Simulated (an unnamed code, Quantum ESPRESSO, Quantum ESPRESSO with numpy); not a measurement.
# Quantum ESPRESSO and the unnamed code on the carriers of CdF2 (invented, CdI2 type), part 3 of 4

Wanted: the same band-edge quantities of CdF2 (invented, CdI2 type) from two programs at one cell.

Quantum ESPRESSO 7.5 and the unnamed code; DFT PBE, scalar-relativistic, plane waves, GBRV ultrasoft pseudopotentials (the session's first sound run).

So far. Step 2 (Ground state, Quantum ESPRESSO): At this level the gap is 3.25 eV on the k-mesh of the self-consistent run, which can miss the band edges. Step 4 (Effective masses, Quantum ESPRESSO): The refined gap is 3.255 eV, within a few meV of the value on the ground-state mesh.

## Step 6: Deformation potentials, Quantum ESPRESSO

Levels of different cells share no zero. Differences between bands need none; single edges are taken against the potential at the nuclei.

This step gave:

| Item | Value |
| --- | --- |
| modulus for uniform scaling (Voigt) | 33.4 GPa |
| conduction volume potential | -0.888 eV, from the electrostatic potential at the nuclei |
| valence volume potential | -1.111 eV, from the electrostatic potential at the nuclei |
| longitudinal constants | 98.4, 98.4, 7.9 GPa, along x, y and z of the run's Cartesian frame, ions relaxed |
| effective acoustic potentials | 1.82, 1.25 eV, electrons and holes, as the scattering model takes them: the volume part, with a shear part where a uniaxial potential or b and d were obtained; below cubic symmetry the r.m.s. over the strain directions that were run, each counted once |
| bulk modulus | 7.8 GPa |
| volume deformation potential of the gap | 0.223 eV, dE_gap/dlnV |

Central differences at +-0.01; hydro per unit volume strain; mean over a degenerate set; potential at the nuclei: smooth potential under a Gaussian of 0.2 Å, mean over atoms; neither reference gives absolute potentials. Deformation, by row:

| strain | band | point | kx (Å⁻¹) | ky (Å⁻¹) | kz (Å⁻¹) | dE/d(strain), from the electrostatic potential at the nuclei (eV) | the same from the deepest semicore band (eV) | lowest branch less the mean (eV) | highest branch less the mean (eV) |
| --- | --- | --- | --- | --- | --- | --- | --- | --- | --- |
| hydro | conduction | Γ | 0 | 0 | 0 | -0.888 | - | - | - |
| hydro | valence | A | 0 | 0 | -0.678 | -1.111 | - | 0 | 0 |
| xx | conduction | Γ | 0 | 0 | 0 | -2.078 | - | - | - |
| xx | valence | A | 0 | 0 | -0.678 | -1.489 | - | -0.886 | 0.886 |
| zz | conduction | Γ | 0 | 0 | 0 | 1.514 | - | - | - |
| zz | valence | A | 0 | 0 | -0.678 | -0.346 | - | 0 | 0 |

One per cent more volume, by uniform scaling, moves the gap of 3.25 eV by +2 meV.

## Step 7: Zone-centre phonons and dielectric response, Quantum ESPRESSO

Polar scattering is set by the two dielectric constants and the longitudinal optical modes, which linear response at the zone centre gives.

This step: DFT PBE, scalar-relativistic, plane waves, GBRV ultrasoft pseudopotentials (Quantum ESPRESSO 7.5).

The input, ph.in:

```
phonons
&inputph
   prefix = 'x'
   outdir = './tmp'
   fildyn = 'g.dyn'
   tr2_ph = 1.0d-16
   epsil = .true.
/
0.000000000 0.000000000 0.000000000
```

The input, scf.in:

```
&control
   calculation = 'scf'
   prefix = 'x'
   outdir = './tmp'
   pseudo_dir = './pseudo'
   tprnfor = .true.
   tstress = .true.
/
&system
   ibrav = 0
   nat = 3
   ntyp = 2
   ecutwfc = 45.0
   ecutrho = 270.0
   occupations = 'fixed'
   nbnd = 15
/
&electrons
   conv_thr = 1.0d-12
   mixing_beta = 0.7
   electron_maxstep = 100
/
ATOMIC_SPECIES
 Cd    112.4140  Cd.upf
 F      18.9984  F.upf
CELL_PARAMETERS angstrom
     3.546731474    0.000000000    0.000000000
    -1.773365737    3.071559557    0.000000000
     0.000000000    0.000000000    4.636120192
ATOMIC_POSITIONS crystal
 Cd     0.000000000   0.000000000   0.000000000
 F      0.333333333   0.666666667   0.216182014
 F      0.666666667   0.333333333   0.783817986
K_POINTS automatic
 9 9 4 0 0 0
```

Started as:

```console
> OMP_NUM_THREADS=1 mpirun -n 4 ph.x -nk 4 -in ph.in > ph.out
```

Log:

```text
[banner, memory and clock lines left out]
Program PHONON v.7.5

     ./tmp/x.save/

     IMPORTANT: XC functional enforced from input :
     Exchange-correlation= PBE
                           (   1   4   3   4   0   0   0)
     Any further DFT definition will be discarded
     Please, verify this is what you really want

     G-vector sticks info

     negative rho (up, down):  2.247E-02 0.000E+00
     Reading collected, re-writing distributed wavefunctions in ./tmp/

     Number and degeneracy of irreps per q-point
       N         xq(1)         xq(2)         xq(3)   N irreps
       1   0.000000000   0.000000000   0.000000000       6
        1   2   1   1   2   2

     Calculation of q =    0.0000000   0.0000000   0.0000000

     phonons

     bravais-lattice index     =            0
     lattice parameter (alat)  =       6.7024  a.u.
     unit-cell volume          =     340.8306 (a.u.)^3
     number of atoms/cell      =            3
     number of atomic types    =            2
     kinetic-energy cut-off    =      45.0000  Ry
     charge density cut-off    =     270.0000  Ry
     convergence threshold     =      1.0E-16
     beta                      =       0.7000
     number of iterations used =            4
     Exchange-correlation= PBE
                           (   1   4   3   4   0   0   0)

     celldm(1)=    6.70235  celldm(2)=    0.00000  celldm(3)=    0.00000
     celldm(4)=    0.00000  celldm(5)=    0.00000  celldm(6)=    0.00000

     crystal axes: (cart. coord. in units of alat)
               a(1) = (  1.0000  0.0000  0.0000 )
               a(2) = ( -0.5000  0.8660  0.0000 )
               a(3) = (  0.0000  0.0000  1.3072 )

     reciprocal axes: (cart. coord. in units 2 pi/alat)
               b(1) = (  1.0000  0.5774 -0.0000 )
               b(2) = (  0.0000  1.1547  0.0000 )
               b(3) = (  0.0000 -0.0000  0.7650 )

     Atoms inside the unit cell:

     Cartesian axes

     site n.  atom      mass           positions (alat units)
        1  Cd    112.4140   tau(    1) = (    0.00000    0.00000    0.00000  )
        2  F      18.9984   tau(    2) = (   -0.00000    0.57735    0.28258  )
        3  F      18.9984   tau(    3) = (    0.50000    0.28868    1.02457  )

     Computing dynamical matrix for
                    q = (   0.0000000   0.0000000   0.0000000 )

     13 Sym.Ops. (with q -> -q+G )

     G cutoff =  307.2263  (  25539 G-vectors)     FFT grid: ( 36, 36, 45)
     G cutoff =  204.8175  (  13867 G-vectors)  smooth grid: ( 30, 30, 40)
     number of k points=    43
                       cart. coord. in units 2pi/alat
        k(    1) = (   0.0000000   0.0000000   0.0000000), wk =   0.0061728
        k(    2) = (   0.0000000   0.0000000   0.1912554), wk =   0.0123457
        k(    3) = (   0.0000000   0.0000000  -0.3825107), wk =   0.0061728
        k(    4) = (   0.0000000   0.1283001   0.0000000), wk =   0.0370370
        k(    5) = (   0.0000000   0.1283001   0.1912554), wk =   0.0370370
        k(    6) = (   0.0000000   0.1283001  -0.3825107), wk =   0.0370370
        k(    7) = (   0.0000000   0.2566001   0.0000000), wk =   0.0370370
        k(    8) = (   0.0000000   0.2566001   0.1912554), wk =   0.0370370
        k(    9) = (   0.0000000   0.2566001  -0.3825107), wk =   0.0370370
        k(   10) = (   0.0000000   0.3849002   0.0000000), wk =   0.0370370
        k(   11) = (   0.0000000   0.3849002   0.1912554), wk =   0.0370370
        k(   12) = (   0.0000000   0.3849002  -0.3825107), wk =   0.0370370
        k(   13) = (   0.0000000   0.5132002   0.0000000), wk =   0.0370370
        k(   14) = (   0.0000000   0.5132002   0.1912554), wk =   0.0370370
        k(   15) = (   0.0000000   0.5132002  -0.3825107), wk =   0.0370370
        k(   16) = (   0.1111111   0.1924501   0.0000000), wk =   0.0370370
[...]
k(   36) = (   0.3333333   0.5773503  -0.3825107), wk =   0.0123457
        k(   37) = (   0.0000000   0.1283001  -0.1912554), wk =   0.0370370
        k(   38) = (   0.0000000   0.2566001  -0.1912554), wk =   0.0370370
        k(   39) = (   0.0000000   0.3849002  -0.1912554), wk =   0.0370370
        k(   40) = (   0.0000000   0.5132002  -0.1912554), wk =   0.0370370
        k(   41) = (  -0.1111111   0.3207501  -0.1912554), wk =   0.0740741
        k(   42) = (  -0.1111111   0.4490502  -0.1912554), wk =   0.0740741
        k(   43) = (  -0.2222222   0.5132002  -0.1912554), wk =   0.0740741

     PseudoPot. # 1 for Cd read from file:
     ./pseudo/Cd.upf
     Pseudo is Ultrasoft + core correction, Zval = 12.0
     Using radial grid of  889 points,  6 beta functions with:
                l(1) =   0
                l(2) =   0
                l(3) =   1
                l(4) =   1
                l(5) =   2
                l(6) =   2
     Q(r) pseudized with  6 coefficients,  rinner =    1.000   1.000   1.000
                                                       1.000   1.000

     PseudoPot. # 2 for F  read from file:
     ./pseudo/F.upf
     Pseudo is Ultrasoft, Zval =  7.0
     Using radial grid of  799 points,  4 beta functions with:
                l(1) =   0
                l(2) =   0
                l(3) =   1
                l(4) =   1
     Q(r) pseudized with  8 coefficients,  rinner =    0.950   0.950   0.950

     Mode symmetry, D_3d (-3m)  point group:

     Electric field:
     Dielectric constant
     Born effective charges as d Force / d E

     Atomic displacements:
     There are    6 irreducible representations

     Representation     1      1 modes -  To be done

     Representation     2      2 modes -  To be done

     Representation     3      1 modes -  To be done

     Representation     4      1 modes -  To be done

     Representation     5      2 modes -  To be done

     Representation     6      2 modes -  To be done

     Alpha used in Ewald sum =   2.6000

     negative rho (up, down):  2.247E-02 0.000E+00

     Electric Fields Calculation

      thresh= 1.000E-02 alpha_mix =  0.700 |ddv_scf|^2 =  3.549E-07

      thresh= 5.957E-05 alpha_mix =  0.700 |ddv_scf|^2 =  3.270E-07

      thresh= 5.718E-05 alpha_mix =  0.700 |ddv_scf|^2 =  3.106E-08

      thresh= 1.762E-05 alpha_mix =  0.700 |ddv_scf|^2 =  1.986E-09

      thresh= 4.456E-06 alpha_mix =  0.700 |ddv_scf|^2 =  2.821E-11

      thresh= 5.311E-07 alpha_mix =  0.700 |ddv_scf|^2 =  8.430E-14

      thresh= 2.903E-08 alpha_mix =  0.700 |ddv_scf|^2 =  7.102E-15

      thresh= 8.427E-09 alpha_mix =  0.700 |ddv_scf|^2 =  6.858E-16

      thresh= 2.619E-09 alpha_mix =  0.700 |ddv_scf|^2 =  3.064E-18

     End of electric fields calculation

          Dielectric constant in cartesian axis

          (       2.608925309       0.000000000       0.000000000 )
          (       0.000000000       2.608925309       0.000000000 )
          (       0.000000000       0.000000000       2.039956792 )

          Effective charges (d Force / dE) in cartesian axis without acoustic sum rule applied (asr)

           atom    1  Cd    Mean Z*:        2.20711
      Ex  (        2.55531       -0.00000        0.00000 )
      Ey  (       -0.00000        2.55531        0.00000 )
      Ez  (       -0.00000       -0.00000        1.51071 )
           atom    2  F     Mean Z*:       -1.10315
      Ex  (       -1.27686       -0.00000       -0.00000 )
      Ey  (       -0.00000       -1.27686       -0.00000 )
      Ez  (        0.00000       -0.00000       -0.75574 )
           atom    3  F     Mean Z*:       -1.10315
      Ex  (       -1.27686        0.00000       -0.00000 )
      Ey  (        0.00000       -1.27686       -0.00000 )
      Ez  (        0.00000        0.00000       -0.75574 )

          Effective charges Sum: Mean:        0.00081
              0.00159       -0.00000       -0.00000
             -0.00000        0.00159       -0.00000
             -0.00000       -0.00000       -0.00076

          Effective charges (d Force / dE) in cartesian axis with asr applied:
           atom    1  Cd    Mean Z*:        2.20684
      E*x (        2.55478       -0.00000        0.00000 )
      E*y (       -0.00000        2.55478        0.00000 )
      E*z (       -0.00000        0.00000        1.51096 )
           atom    2  F     Mean Z*:       -1.10342
      E*x (       -1.27739       -0.00000       -0.00000 )
      E*y (       -0.00000       -1.27739       -0.00000 )
      E*z (        0.00000       -0.00000       -0.75548 )
           atom    3  F     Mean Z*:       -1.10342
      E*x (       -1.27739        0.00000        0.00000 )
      E*y (        0.00000       -1.27739        0.00000 )
      E*z (        0.00000        0.00000       -0.75548 )

     Representation #   1 mode #   1

     Self-consistent Calculation

      thresh= 1.000E-02 alpha_mix =  0.700 |ddv_scf|^2 =  2.023E-05

      thresh= 4.497E-04 alpha_mix =  0.700 |ddv_scf|^2 =  8.302E-07

      thresh= 9.112E-05 alpha_mix =  0.700 |ddv_scf|^2 =  3.100E-07

      thresh= 5.568E-05 alpha_mix =  0.700 |ddv_scf|^2 =  2.255E-09

      thresh= 4.749E-06 alpha_mix =  0.700 |ddv_scf|^2 =  3.563E-10

      thresh= 1.888E-06 alpha_mix =  0.700 |ddv_scf|^2 =  5.118E-12

      thresh= 2.262E-07 alpha_mix =  0.700 |ddv_scf|^2 =  1.307E-13

[...]
End of self-consistent calculation

     Convergence has been achieved

     Representation #   2 modes #   2   3

     Self-consistent Calculation

[...]
End of self-consistent calculation

     Convergence has been achieved

     Representation #   3 mode #   4

     Self-consistent Calculation

[...]
End of self-consistent calculation

     Convergence has been achieved

     Representation #   4 mode #   5

     Self-consistent Calculation

[...]
End of self-consistent calculation

     Convergence has been achieved

     Representation #   5 modes #   6   7

     Self-consistent Calculation

[...]
thresh= 2.081E-09 alpha_mix =  0.700 |ddv_scf|^2 =  2.959E-17

     End of self-consistent calculation

     Convergence has been achieved

     Representation #   6 modes #   8   9

     Self-consistent Calculation

      thresh= 1.000E-02 alpha_mix =  0.700 |ddv_scf|^2 =  2.752E-06

      thresh= 1.659E-04 alpha_mix =  0.700 |ddv_scf|^2 =  1.948E-07

      thresh= 4.414E-05 alpha_mix =  0.700 |ddv_scf|^2 =  6.226E-10

      thresh= 2.495E-06 alpha_mix =  0.700 |ddv_scf|^2 =  6.983E-12

      thresh= 2.643E-07 alpha_mix =  0.700 |ddv_scf|^2 =  2.561E-14

      thresh= 1.600E-08 alpha_mix =  0.700 |ddv_scf|^2 =  1.891E-15

      thresh= 4.348E-09 alpha_mix =  0.700 |ddv_scf|^2 =  1.341E-17

     End of self-consistent calculation

     Convergence has been achieved

     Number of q in the star =    1
     List of q in the star:
          1   0.000000000   0.000000000   0.000000000

          Dielectric constant in cartesian axis

          (       2.608925309       0.000000000       0.000000000 )
          (       0.000000000       2.608925309       0.000000000 )
          (       0.000000000       0.000000000       2.039956792 )

          Effective charges (d Force / dE) in cartesian axis without acoustic sum rule applied (asr)

           atom    1  Cd    Mean Z*:        2.20711
      Ex  (        2.55531       -0.00000        0.00000 )
      Ey  (       -0.00000        2.55531        0.00000 )
      Ez  (       -0.00000       -0.00000        1.51071 )
           atom    2  F     Mean Z*:       -1.10315
      Ex  (       -1.27686       -0.00000       -0.00000 )
      Ey  (       -0.00000       -1.27686       -0.00000 )
      Ez  (        0.00000       -0.00000       -0.75574 )
           atom    3  F     Mean Z*:       -1.10315
      Ex  (       -1.27686        0.00000       -0.00000 )
      Ey  (        0.00000       -1.27686       -0.00000 )
      Ez  (        0.00000        0.00000       -0.75574 )

          Effective charges Sum: Mean:        0.00081
              0.00159       -0.00000       -0.00000
             -0.00000        0.00159       -0.00000
             -0.00000       -0.00000       -0.00076

          Effective charges (d Force / dE) in cartesian axis with asr applied:
           atom    1  Cd    Mean Z*:        2.20684
      E*x (        2.55478       -0.00000        0.00000 )
      E*y (       -0.00000        2.55478        0.00000 )
      E*z (       -0.00000        0.00000        1.51096 )
           atom    2  F     Mean Z*:       -1.10342
      E*x (       -1.27739       -0.00000       -0.00000 )
      E*y (       -0.00000       -1.27739       -0.00000 )
      E*z (        0.00000       -0.00000       -0.75548 )
           atom    3  F     Mean Z*:       -1.10342
      E*x (       -1.27739        0.00000        0.00000 )
      E*y (        0.00000       -1.27739        0.00000 )
      E*z (        0.00000        0.00000       -0.75548 )

     Diagonalizing the dynamical matrix

     q = (    0.000000000   0.000000000   0.000000000 )

 **************************************************************************
     freq (    1) =      -0.065518 [THz] =      -2.185448 [cm-1]
     freq (    2) =      -0.065518 [THz] =      -2.185448 [cm-1]
     freq (    3) =       0.195327 [THz] =       6.515405 [cm-1]
     freq (    4) =       7.034409 [THz] =     234.642623 [cm-1]
     freq (    5) =       7.034409 [THz] =     234.642623 [cm-1]
     freq (    6) =       7.042440 [THz] =     234.910509 [cm-1]
     freq (    7) =       7.752772 [THz] =     258.604645 [cm-1]
     freq (    8) =       7.752772 [THz] =     258.604645 [cm-1]
     freq (    9) =       8.756785 [THz] =     292.094905 [cm-1]
 **************************************************************************

     Mode symmetry, D_3d (-3m)  point group:

     freq (   1-   2) =         -2.2  [cm-1]   --> E_u  L_3'       I
     freq (   3-   3) =          6.5  [cm-1]   --> A_2u L_2'       I
     freq (   4-   5) =        234.6  [cm-1]   --> E_g  L_3        R
     freq (   6-   6) =        234.9  [cm-1]   --> A_2u L_2'       I
     freq (   7-   8) =        258.6  [cm-1]   --> E_u  L_3'       I
     freq (   9-   9) =        292.1  [cm-1]   --> A_1g L_1        R
```

ε∞:

```
2.61 0.00 0.00
0.00 2.61 0.00
0.00 0.00 2.04
```

Born charge (rows field, columns displacement), before the sum rule (e), principal values of the symmetric part by kind of site:

| atom | atoms with these values | low | middle | high | mean |
| --- | --- | --- | --- | --- | --- |
| Cd1 | 1 | 1.51 | 2.56 | 2.56 | 2.21 |
| F2 | 2 | -1.28 | -1.28 | -0.76 | -1.10 |

In full for F2:

```
-1.28  0.00  0.00
 0.00 -1.28  0.00
 0.00  0.00 -0.76
```

Normalised displacements of the dynamical-matrix file; no sum rule. The modes at Γ (shares of kinetic energy by element, %):

| mode | frequency (cm⁻¹) | symmetry | Cd % | F % |
| --- | --- | --- | --- | --- |
| 1 | -2.2 | E_u L_3' I | 75 | 25 |
| 2 | -2.2 | E_u L_3' I | 75 | 25 |
| 3 | 6.5 | A_2u L_2' I | 75 | 25 |
| 4 | 234.6 | E_g L_3 R | 0 | 100 |
| 5 | 234.6 | E_g L_3 R | 0 | 100 |
| 6 | 234.9 | A_2u L_2' I | 25 | 75 |
| 7 | 258.6 | E_u L_3' I | 25 | 75 |
| 8 | 258.6 | E_u L_3' I | 25 | 75 |
| 9 | 292.1 | A_1g L_1 R | 0 | 100 |

Displacements in mode 4 (234.6 cm⁻¹), the largest set to 1:
```
Cd1  0.00  0.00  0.00
F2   0.00  1.00  0.00
F3   0.00 -1.00  0.00
```

Displacements in mode 6 (234.9 cm⁻¹), the largest set to 1:
```
Cd1  0.00  0.00  0.34
F2   0.00  0.00 -1.00
F3   0.00  0.00 -1.00
```

The principal values of the ε∞ are 2.04, 2.61 and 2.61. Mean Born charge (rows field, columns displacement), before the sum rule: Cd1 2.21, F2 -1.10 e.

## Step 8: Modes, infrared intensities and the static constant, Quantum ESPRESSO

The dynamical matrix is diagonalised with the sum rule, and the modes' dipoles give the ionic part of the static constant.

The input, dynmat.in:

```
&input
   fildyn = 'g.dyn'
   asr = 'simple'
   fileig = 'dynmat.eig'
   lperm = .true.
/
```

Started as:

```console
> dynmat.x -in dynmat.in > dynmat.out
```

Log:

```text
[banner, memory and clock lines left out]
Program DYNMAT v.7.5

     Reading Dynamical Matrix from file g.dyn
     ...Force constants read
     ...epsilon and Z* read
     A direction for q was not specified:TO-LO splitting will be absent

     Polarizability (A^3 units)
     multiply by 0.678845 for Clausius-Mossotti correction
         6.466480    0.000000    0.000000
         0.000000    6.466480    0.000000
         0.000000    0.000000    4.179722

     IR activities are in (D/A)^2/amu units

# mode   [cm-1]    [THz]      IR
    1     -0.00   -0.0000    0.0000
    2      0.00    0.0000    0.0000
    3      0.00    0.0000    0.0000
    4    234.66    7.0351    0.0000
    5    234.66    7.0351    0.0000
    6    234.95    7.0437    1.8548
    7    258.62    7.7533    5.3026
    8    258.62    7.7533    5.3026
    9    292.18    8.7595    0.0000

Electronic dielectric permittivity tensor (relative, adimensional)
         2.608925    0.000000    0.000000
         0.000000    2.608925    0.000000
         0.000000    0.000000    2.039957

 ... with zone-center polar mode contributions
         5.956806    0.000000    0.000000
         0.000000    5.956806   -0.000000
         0.000000   -0.000000    3.458803

0     0.000000   0.000000   )
 ( -0.665642   0.000000    -0.172922   0.000000    -0.000000   0.000000   )
 ( -0.665642   0.000000    -0.172922   0.000000    -0.000000   0.000000   )
     freq (    9) =       8.759469 [THz] =     292.184451 [cm-1]
 (  0.000000   0.000000     0.000000   0.000000     0.000000   0.000000   )
 ( -0.000000   0.000000    -0.000000   0.000000    -0.707107   0.000000   )
 ( -0.000000   0.000000    -0.000000   0.000000     0.707107   0.000000   )
 **************************************************************************
```

Unit eigenvectors of the mass-weighted matrix after the sum rule; no LO-TO term. Modes at Γ, with each element's share of the kinetic energy:

| mode | frequency (cm⁻¹) | symmetry | Cd % | F % |
| --- | --- | --- | --- | --- |
| 1 | 0.0 | E_u L_3' I | 75 | 25 |
| 2 | 0.0 | E_u L_3' I | 75 | 25 |
| 3 | 0.0 | A_2u L_2' I | 75 | 25 |
| 4 | 234.7 | E_g L_3 R | 0 | 100 |
| 5 | 234.7 | E_g L_3 R | 0 | 100 |
| 6 | 235.0 | A_2u L_2' I | 25 | 75 |
| 7 | 258.6 | E_u L_3' I | 25 | 75 |
| 8 | 258.6 | E_u L_3' I | 25 | 75 |
| 9 | 292.2 | A_1g L_1 R | 0 | 100 |

Each mode apart, no LO-TO term. Infrared lines, with heights relative to the strongest:

| position (cm⁻¹) | lines merged | label | IR intensity, relative |
| --- | --- | --- | --- |
| 235 | 2 | E_g L_3 R | 0.0 |
| 235 | 1 | A_2u L_2' I | 17 |
| 259 | 2 | E_u L_3' I | 100 |
| 292 | 1 | A_1g L_1 R | 0.0 |

ε₀ (ions relaxed, fixed cell):

```
5.96 0.00 0.00
0.00 5.96 0.00
0.00 0.00 3.46
```

The highest mode in this list at Γ, 292.2 cm⁻¹, is mostly motion of F (100 % of the kinetic energy). The strongest infrared line lies at 259 cm⁻¹ (E_u L_3' I), followed by 235 (A_2u L_2' I).

(Continued in part 4 of 4.)

[Launcher and loader lines and one remark on files are left out of these logs.]

[Logs are printed without paths, hosts, clocks, repeated set-up lines and the standing remarks that a program may print on its own settings, such as how far it seeks lower states.]

[Hosts, paths, dates, database ids (printed as entryN), source tags and the programs' standing remarks are cut or masked in the printed files.]
